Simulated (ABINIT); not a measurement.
Entries from a set of simulations; values are calculated unless marked as measured.

```cif
data_cesns3
_symmetry_space_group_name_H-M 'Pm-3m'
_symmetry_Int_Tables_number 221
_cell_length_a 5.4770
_cell_length_b 5.4770
_cell_length_c 5.4770
_cell_angle_alpha 90.000
_cell_angle_beta 90.000
_cell_angle_gamma 90.000
_cell_volume 164.30
loop_
_atom_site_label
_atom_site_type_symbol
_atom_site_symmetry_multiplicity
_atom_site_Wyckoff_symbol
_atom_site_fract_x
_atom_site_fract_y
_atom_site_fract_z
_atom_site_occupancy
Sn1 Sn 1 a 0.00000 0.00000 0.00000 1
Ce1 Ce 1 b 0.50000 0.50000 0.50000 1
S1 S 3 c 0.50000 0.50000 0.00000 1
_calc_subject 'CeSnS3 (Pm-3m): zone-centre phonons'
_calc_method 'DFT PBE, scalar-relativistic, plane waves, PseudoDojo norm-conserving, 4f in core pseudopotentials'
_calc_program 'ABINIT 10.8.3'
_calc_settings_of_one_run 'cutoff 32 Ha, 4×4×4 k-mesh, nonlocal form spherical harmonics, Gaussian occupations, smearing width 0.01 Ha, q point (0, 0, 0), tolvrs 1.00e-10'
_calc_notes 'The structure was built from a prototype and need not be the compound’s stable phase. The files freeze the 4f shell of Ce into the core, so its moment is left out. Spin-orbit coupling is left out, which can matter for the heavy elements here. In a metal the frequencies hang on the k mesh and the smearing, most of all near Kohn anomalies. The runs are without spin polarisation, although the cell has an odd electron count or an open d or f shell, so a magnetic state was not tested. The 4f electrons are frozen in the core as for a trivalent ion, so their moments and any magnetic order are left out.'
_calc_space_group_after_relaxation 'Pm-3m'
_calc_volume_per_atom '32.9 Å³'
_calc_highest_optical_zone_centre_mode_no_lo_to_term '337.2 cm⁻¹'
_calc_lowest_optical_zone_centre_mode '-139.5 cm⁻¹'
_calc_imaginary_optical_modes_at_the_zone_centre_no_q_mesh_in_this_session 'yes'
```

Measured cost of this study's runs, whether or not they are used above (ABINIT, PBE, CeSnS3, 5 atoms, k-mesh 4×4×4), on shared hosts:

| run | cutoff | hardware | runs | wall time |
| --- | --- | --- | --- | --- |
| single point | 32 Ha | 4 MPI ranks of Arm Neoverse V2 | 2 | 31 to 49 s each |
| relax cell and atoms | 32 Ha | 4 MPI ranks of Arm Neoverse V2 | 1 | 2.8 min |
| relax cell and atoms | 40 Ha | 4 MPI ranks of Arm Neoverse V2 | 1 | 2.7 min |
| zone-centre linear response | 32 Ha | 4 MPI ranks of Arm Neoverse V2 | 1 | 5.2 min |
| zone-centre analysis | 32 Ha | 1 thread of Arm Neoverse V2 | 2 | 0.51 to 0.53 s each |

Each time is that of one step. Some steps read the files of earlier runs, which need not all be listed here.

[Host names and launcher messages were left out of these logs when they were recorded.]

[Logs are printed without paths, hosts, clocks, repeated set-up lines and the standing remarks that a program may print on its own settings, such as how far it seeks lower states.]

[Hosts, paths, dates, database ids (printed as entryN), source tags and the programs' standing remarks are cut or masked in the printed files.]
